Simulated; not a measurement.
# Simulated STM of Fe monolayer on Ni(111), started ferromagnetic

Aim: Tersoff-Hamann images and vacuum spectra of Fe monolayer on Ni(111), started ferromagnetic.

Method: plane-wave DFT, PBE, built-in PAW, in the first sound run; inputs show where later runs differ.

Most raw output is cut from this account.

## Step 1: Set-up

The cell holds 10 atoms: 8 Ni and 2 Fe. Its edges and angles: a = 4.978 Å, b = 2.489 Å, c = 25.129 Å, α = 90.0°, β = 90.0°, γ = 60.0°. Vacuum lies along c.

## Step 2: Relaxation

The structure is relaxed first, because levels and dipoles at a surface follow the positions of the outer atoms.

Contents of input.yaml:

```yaml
crystal:
  lattice:
    - [4.9780317396, 0.0, 0.0]
    - [1.2445079349, 2.1555509736, 0.0]
    - [0.0, 0.0, 25.1290917902]
  atoms:
    - { symbol: Ni, position: [0.33333333, 0.66666667, 0.3382533707], spin: 0.7 }
    - { symbol: Ni, position: [0.83333333, 0.66666667, 0.3382533707], spin: 0.7 }
    - { symbol: Ni, position: [0.0, 0.0, 0.4191266853], spin: 0.7 }
    - { symbol: Ni, position: [0.5, 0.0, 0.4191266853], spin: 0.7 }
    - { symbol: Ni, position: [0.16666667, 0.33333333, 0.5], spin: 0.7 }
    - { symbol: Ni, position: [0.66666667, 0.33333333, 0.5], spin: 0.7 }
    - { symbol: Ni, position: [0.33333333, 0.66666667, 0.5808733147], spin: 0.7 }
    - { symbol: Ni, position: [0.83333333, 0.66666667, 0.5808733147], spin: 0.7 }
    - { symbol: Fe, position: [0.0, 0.0, 0.6617466293], spin: 3.0 }
    - { symbol: Fe, position: [0.5, 0.0, 0.6617466293], spin: 3.0 }
magnetization:
  spin_polarized: true
kpoints:
  mp_grid: { grid: [7, 13, 1] }
hamiltonian:
  xc: pbe
scf:
  occupations: { method: fermi_dirac, width: 0.1 }
  convergence: { dr2_threshold: 1.0e-08 }
efield:
  axis: 3
  dipole_correction: true
  ramp_position: 0.97
  ramp_width: 0.06
relax:
  f_tol: 0.015
  max_steps: 90
  constraints: [{ sites: [0, 1, 2, 3] }]
output:
  write_potential: true
  write_density: true
  volumetric_format: npy
```

On the command line:

```bash
$ dft run input.yaml --threads 4 --pin off --max-ram 12288MiB --backend cpu --events-out ev --progress --plain --runs-dir out
```

Elapsed: 7.9 min, on 4 threads of Arm Neoverse V2, shared host; peak memory 3 GiB; 31 min of CPU time.

Relaxation path:

```csv
step,energy less that of the first step (eV),largest force component (eV/Å)
1,0.0000,0.1610
2,-0.0030,0.0955
3,-0.0045,0.0095
```

The atoms that moved most (Å):

```csv
atom,dx,dy,dz,length
Fe9,-0.001,0.002,0.030,0.030
Fe10,-0.001,0.002,0.030,0.030
Ni7,-0.001,0.003,0.024,0.024
Ni8,-0.001,0.003,0.024,0.024
```

Numbers from this step:

- energy at zero smearing: -55675.7809 eV
- total moment: 10.35 μB
- work function, upper face: 5.022 eV
- work function, lower face: 5.069 eV
- dipole along the normal: 0.002764 e·Å
- step between the vacuum levels: -0.04661 eV

Site moment by atom:

```csv
atom,site moment (μB)
Ni1,0.71
Ni2,0.71
Ni3,0.70
Ni4,0.70
Ni5,0.63
Ni6,0.63
Ni7,0.72
Ni8,0.72
Fe9,2.58
Fe10,2.58
```

The relaxation took 3 steps and lowered the energy by 0.0045 eV; the largest force on the free atoms ends at 0.0095 eV/Å.

The work function of the upper face is 5.02 eV.

## Step 3: Images and spectra

This step: plane-wave DFT, PBE, built-in PAW; Tersoff-Hamann images.

In the Tersoff-Hamann model the current follows the density of the states between the Fermi level and the bias, at the tip's place. That density is a faint tail, so the mesh is dense, empty bands are added and converged tightly, and narrow windows give the spectrum.

Contents of input.yaml:

```yaml
crystal:
  lattice:
    - [4.9780317395, 0.0, 0.0]
    - [1.2445079349, 2.1555509736, 0.0]
    - [0.0, 0.0, 25.1290917902]
  atoms:
    - { symbol: Ni, position: [0.33333333, 0.66666667, 0.3382533707], spin: 0.7 }
    - { symbol: Ni, position: [0.83333333, 0.66666667, 0.3382533707], spin: 0.7 }
    - { symbol: Ni, position: [0.0, 0.0, 0.4191266853], spin: 0.7 }
    - { symbol: Ni, position: [0.5, 0.0, 0.4191266853], spin: 0.7 }
    - { symbol: Ni, position: [0.1662690773, 0.3341450094, 0.4998622336], spin: 0.7 }
    - { symbol: Ni, position: [0.6662690773, 0.3341450094, 0.4998622336], spin: 0.7 }
    - { symbol: Ni, position: [0.3327126232, 0.6679648373, 0.5818147401], spin: 0.7 }
    - { symbol: Ni, position: [0.8327126232, 0.6679648373, 0.5818147401], spin: 0.7 }
    - { symbol: Fe, position: [-0.0005268959, 0.0011491111, 0.6629431216], spin: 3.0 }
    - { symbol: Fe, position: [0.4994731041, 0.0011491111, 0.6629431216], spin: 3.0 }
magnetization:
  spin_polarized: true
kpoints:
  mp_grid: { grid: [18, 30, 1] }
hamiltonian:
  xc: pbe
scf:
  occupations: { method: fermi_dirac, width: 0.05 }
  convergence: { dr2_threshold: 1.0e-09 }
  n_extra_bands: 22
efield:
  axis: 3
  dipole_correction: true
  ramp_position: 0.97
  ramp_width: 0.06
output:
  band_densities:
    - { e_range: [-0.3, 0] }
    - { e_range: [-1.0, 0] }
    - { e_range: [-2.0, 0] }
    - { e_range: [0, 0.3] }
    - { e_range: [0, 1.0] }
    - { e_range: [0, 2.0] }
    - { e_range: [-2.0, -1.8] }
    - { e_range: [-1.8, -1.6] }
    - { e_range: [-1.6, -1.4] }
    - { e_range: [-1.4, -1.2] }
    - { e_range: [-1.2, -1.0] }
    - { e_range: [-1.0, -0.8] }
    - { e_range: [-0.8, -0.6] }
    - { e_range: [-0.6, -0.4] }
    - { e_range: [-0.4, -0.2] }
    - { e_range: [-0.2, 0.0] }
    - { e_range: [0.0, 0.2] }
    - { e_range: [0.2, 0.4] }
    - { e_range: [0.4, 0.6] }
    - { e_range: [0.6, 0.8] }
    - { e_range: [0.8, 1.0] }
    - { e_range: [1.0, 1.2] }
    - { e_range: [1.2, 1.4] }
    - { e_range: [1.4, 1.6] }
    - { e_range: [1.6, 1.8] }
    - { e_range: [1.8, 2.0] }
  band_residual_tolerance: 0.0001
  dos: { projected: true, e_range: [-5, 4] }
  write_potential: true
  write_density: true
  volumetric_format: npy
```

Wall time 26 min (4 threads); peak memory 9 GiB; 1.7 h of CPU time.

This step gave:

```yaml
energy_at_zero_smearing: -55675.7761 eV
total_moment: 10.51 μB
work_function_upper_face: 5.049 eV
dipole_along_the_normal: 6.68e-4 e·Å
decay_constant_at_minus_0p3_v: 1.131 Å⁻¹
decay_constant_at_minus_1_v: 1.174 Å⁻¹
decay_constant_at_minus_2_v: 1.212 Å⁻¹
decay_constant_at_plus_0p3_v: 1.147 Å⁻¹
decay_constant_at_plus_1_v: 1.141 Å⁻¹
decay_constant_at_plus_2_v: 1.091 Å⁻¹
```

Tip height over the top atom over a1 and a2. Constant current at the density 5.373e-04 e/Å^3, sample bias +1 V, tip polarisation 0.4 along the up spin.

Ten even steps from '_' (2.994 Å) to '@' (3.011 Å):
```
@@@@##==....::++%%@@@@##==....::++%%
@@@@##==..__..==##@@@@##==..__..==##
%%%%##==..__..--++%%%%##==..__..--++
**##**==::____::==**##**==::____::==
++++++==..____..::++++++==..____..::
--====--..______..--====--..______..
::::--::..______..::::--::..______..
....::......____......::......____..
....................................
....____......::......____......::..
::..______..::--::::..______..::--::
--..______..--====--..______..--====
++::..____::==++++++::..____::==++++
**==::____::==**##**==::____::==**##
%%++--..__::==##%%%%++--..__::==##%%
@@##==..__..==##@@@@##==..__..==##@@
@@%%++::....==##@@@@%%++::....==##@@
@@@@**--....--**@@@@@@**--....--**@@
```
Columns: a1 from 0 to 0.944; rows upwards: a2 from 0 to 0.944.

Tip height over the top atom over a1 and a2. Constant current at the density 1.088e-03 e/Å^3, sample bias +2 V.

Ten even steps from '0' (2.988 Å) to '9' (3.020 Å):
```
997421358997421358
997521247997521247
887521136887521136
676520024676520024
555420013555420013
344320002344320002
233321001233321001
122211001122211001
111111111111111111
100011222100011222
210001333210001333
320002354320002354
531002456531002456
642002467642002467
863102578863102578
974202479974202479
985311479985311479
996311369996311369
```
Columns: a1 from 0 to 0.944; rows upwards: a2 from 0 to 0.944.

Tip height over the top atom over a1 and a2. Constant current at the density 1.183e-03 e/Å^3, sample bias +2 V, tip polarisation 0.4 along the up spin.

Ten even steps from '0' (2.990 Å) to '9' (3.017 Å):
```
997421258997421258
887421247887421247
787421136787421136
676421124676421124
555421013555421013
344321012344321012
223221001223221001
112211111112211111
111111111111111111
110011222110011222
210001233210001233
310002344310002344
531002456531002456
642002467642002467
853102478853102478
874212479874212479
985211479985211479
986311368986311368
```
Columns: a1 from 0 to 0.944; rows upwards: a2 from 0 to 0.944.

Tip height over the top atom over a1 and a2. Constant current at the density 6.569e-04 e/Å^3, sample bias -1 V.

Ten even steps from '_' (2.988 Å) to '@' (3.007 Å):
```
__..--++##%%##==::__..--++##%%##==::
....--++##%%##++--....--++##%%##++--
::::--++##@@%%**==::::--++##@@%%**==
--::--++##@@@@##++--::--++##@@@@##++
++====++##@@@@%%**++====++##@@@@%%**
**++++**##@@@@@@##**++++**##@@@@@@##
##******##@@@@@@%%##******##@@@@@@%%
####**####%%@@@@%%####**####%%@@@@%%
%%########%%%%%%%%%%########%%%%%%%%
####################################
######%%######****######%%######****
**####%%####**++++**####%%####**++++
++**##%%##**++====++**##%%##**++====
--++**####**++------++**####**++----
::==**####**++--::::==**####**++--::
..::++######++::....::++######++::..
__::==**####++--..__::==**####++--..
__..--**####**--..__..--**####**--..
```
Columns: a1 from 0 to 0.944; rows upwards: a2 from 0 to 0.944.

The density is 1.6e-5 e/Å³ all over the map of a1 and a2.

The local density of states 4 A over the top atom by energy, zero at the Fermi level; values in e/(Å³ eV):

```csv
energy (eV),mean over the cell,over the first top atom,over the second top atom,over Fe (atom 9),over Ni (atom 7)
-1.90,1.4e-5,1.4e-5,1.4e-5,1.4e-5,1.4e-5
-1.70,1.3e-5,1.3e-5,1.3e-5,1.3e-5,1.3e-5
-1.50,1.4e-5,1.4e-5,1.4e-5,1.4e-5,1.4e-5
-1.30,2.1e-5,2.1e-5,2.1e-5,2.1e-5,2.1e-5
-1.10,2.3e-5,2.3e-5,2.3e-5,2.3e-5,2.3e-5
-0.90,1.4e-5,1.4e-5,1.4e-5,1.4e-5,1.4e-5
-0.70,1.7e-5,1.7e-5,1.7e-5,1.7e-5,1.7e-5
-0.50,2.2e-5,2.1e-5,2.1e-5,2.1e-5,2.2e-5
-0.30,3.6e-5,3.5e-5,3.5e-5,3.5e-5,3.7e-5
-0.10,2.3e-4,2.3e-4,2.3e-4,2.3e-4,2.3e-4
0.10,7.7e-5,7.7e-5,7.7e-5,7.7e-5,7.7e-5
0.30,5.7e-5,5.7e-5,5.7e-5,5.7e-5,5.7e-5
0.50,5.0e-5,5.0e-5,5.0e-5,5.0e-5,4.9e-5
0.70,4.7e-5,4.8e-5,4.8e-5,4.8e-5,4.7e-5
0.90,5.4e-5,5.5e-5,5.5e-5,5.5e-5,5.4e-5
1.10,5.9e-5,6.0e-5,6.0e-5,6.0e-5,5.9e-5
1.30,5.4e-5,5.6e-5,5.6e-5,5.6e-5,5.4e-5
1.50,6.1e-5,6.2e-5,6.2e-5,6.2e-5,6.0e-5
1.70,6.5e-5,6.6e-5,6.6e-5,6.6e-5,6.5e-5
1.90,1.1e-4,1.1e-4,1.1e-4,1.1e-4,1.1e-4
```

Table of spin polarisation of the vacuum states at 4 A by energy, zero at the Fermi level:

```csv
energy (eV),mean over the cell,over the first top atom,over the second top atom,over Fe (atom 9),over Ni (atom 7)
-1.90,0.559,0.566,0.566,0.566,0.556
-1.70,0.536,0.544,0.544,0.544,0.532
-1.50,0.547,0.562,0.562,0.562,0.541
-1.30,-0.0584,-0.0454,-0.0454,-0.0454,-0.0620
-1.10,0.139,0.170,0.170,0.170,0.131
-0.90,0.550,0.592,0.592,0.592,0.530
-0.70,0.337,0.374,0.374,0.374,0.324
-0.50,0.0460,0.0871,0.0871,0.0871,0.0233
-0.30,-0.359,-0.329,-0.329,-0.329,-0.372
-0.10,-0.858,-0.857,-0.857,-0.857,-0.859
0.10,-0.379,-0.374,-0.374,-0.374,-0.379
0.30,-0.0793,-0.0781,-0.0781,-0.0781,-0.0775
0.50,0.275,0.274,0.274,0.274,0.280
0.70,0.376,0.371,0.371,0.371,0.381
0.90,0.541,0.531,0.531,0.531,0.547
1.10,0.539,0.520,0.520,0.520,0.554
1.30,0.534,0.496,0.496,0.496,0.547
1.50,0.727,0.707,0.707,0.707,0.737
1.70,0.463,0.456,0.456,0.456,0.462
1.90,0.389,0.387,0.387,0.387,0.389
```

States from 0 to 2 eV. The planar mean of the window's density by height over the top atom:

```csv
height over the top atom (Å),planar mean of the window's density (e/Å³)
1.50,0.0223
1.75,0.0141
2.00,0.00859
2.25,0.00518
2.50,0.00310
2.75,0.00184
3.00,0.00109
3.25,6.4e-4
3.50,3.7e-4
3.75,2.2e-4
4.00,1.3e-4
4.25,7.3e-5
4.50,4.2e-5
4.75,2.4e-5
5.00,1.4e-5
5.25,8.0e-6
5.50,4.6e-6
5.75,2.6e-6
6.00,1.5e-6
6.25,8.8e-7
6.50,5.1e-7
6.75,2.9e-7
```

Projected DOS per atom over height of the atomic layer and energy from the Fermi level. Layers: Ni2 Ni2 Ni2 Ni2 Fe2 from below.

Ten even steps from '_' (0.10 states/eV) to '@' (3.66 states/eV), each cell a mean:
```
__________
__________
__________
________..
________..
________--
________++
______..--
..__....::
++++==::::
==----::++
@@##@@%%++
%%**++##++
@@**%%**==
##++++**==
****##****
======++==
--======::
::==----::
::==--==::
..::::::..
__......__
```
Columns: height of the atomic layer (Å) from 8.5 to 16.7; rows upwards: energy from the Fermi level (eV) from -4.97 to 3.92.

Site moment by atom:

```csv
atom,site moment (μB)
Ni1,0.73
Ni2,0.73
Ni3,0.73
Ni4,0.73
Ni5,0.65
Ni6,0.65
Ni7,0.73
Ni8,0.73
Fe9,2.60
Fe10,2.60
```

Spin density in the ca plane at fractional y = 0.000, with atoms of Ni and Fe within 0.2 Å of it.

Ten even steps from '0' (0.0 e/Å³) to '9' (5.2 e/Å³), each cell a mean:
```
00000001200000000000000146200000000000000000
00000000000000000000000000000000000000000000
00000000000000000000000000000000000000000000
00000000000000000000000000000000000000000000
00000000000000000000000001000000000000000000
00000001210000000000000146200000000000000000
00000001410000000000000169400000000000000000
00000000100000000000000022100000000000000000
00000000000000000000000000000000000000000000
00000000000000000000000000000000000000000000
00000000000000000000000000000000000000000000
00000000000000000000000012100000000000000000
00000002410000000000000169400000000000000000
```
Columns run along c (16.0 Å, from fractional 0.30 to 0.94 of the cell), rows up along a (5.0 Å). Atoms in or near the plane, at fractional coordinates: Ni at (0.42, 0.00), Ni at (0.42, 0.50), Fe at (0.66, 0.00), Fe at (0.66, 0.50).

Band density in the ca plane at fractional y = 0.000, with atoms of Ni and Fe within 0.2 Å of it.

Ten steps, logarithmic in the rise over the least value, from '0' (0.0 Å⁻³) to '9' (1.1 Å⁻³), each cell a mean:
```
00000037862000000000001378532100000000000000
11110013431011110011100144321100000000000000
12221001100012210012210112221100000000000000
12221001100012210012210112221100000000000000
11110013431011110011100245321100000000000000
00000037862000000000001378532100000000000000
00000138973000000000001478632100000000000000
01110025652001100000000256422100000000000000
11221002210012210012100123321100000000000000
12331000000023210012210012221100000000000000
11221002210012210012100123321100000000000000
01110025652001100000000256422100000000000000
00000138973000000000001488632100000000000000
```
Columns run along c (16.0 Å, from fractional 0.30 to 0.94 of the cell), rows up along a (5.0 Å). Atoms in or near the plane, at fractional coordinates: Ni at (0.42, 0.00), Ni at (0.42, 0.50), Fe at (0.66, 0.00), Fe at (0.66, 0.50).

Band density in the ca plane at fractional y = 0.000, with atoms of Ni and Fe within 0.2 Å of it.

Ten steps, logarithmic in the rise over the least value, from '0' (0.0 Å⁻³) to '9' (5.7 Å⁻³), each cell a mean:
```
00000037862000000000001367521000000000000000
11111013431011110011100134321000000000000000
12221000100023210022210011111000000000000000
12221001100023210022210012211000000000000000
11111013431011110011100134321000000000000000
00000037862000000000001367521000000000000000
00000038973000000000001378621000000000000000
01110025652001100001000256421000000000000000
12221002210012210012210122211000000000000000
12332000000023210023210011111000000000000000
12221002210012210012210122211000000000000000
01110025652000100001000256421000000000000000
00000038973000000000001478621000000000000000
```
Columns run along c (16.0 Å, from fractional 0.30 to 0.94 of the cell), rows up along a (5.0 Å). Atoms in or near the plane, at fractional coordinates: Ni at (0.42, 0.00), Ni at (0.42, 0.50), Fe at (0.66, 0.00), Fe at (0.66, 0.50).

By hand: a state at energy E under a flat barrier decays with κ = 0.512 √(barrier in eV) Å⁻¹. For the window at +0.3 V the mean barrier is 5.05 − (+0.15) = 4.90 eV, so κ = 1.13 Å⁻¹ for states at the zone centre; the fit gives 1.15 Å⁻¹. The two agree.

Over the biases and setpoints the corrugation runs from 0.0011 to 0.032 Å.

(Continued in part 2 of 2.)

[Logs are printed without paths, hosts, clocks, repeated set-up lines and the standing remarks that a program may print on its own settings, such as how far it seeks lower states.]

[Hosts, paths, dates, database ids (printed as entryN), source tags and the programs' standing remarks are cut or masked in the printed files.]
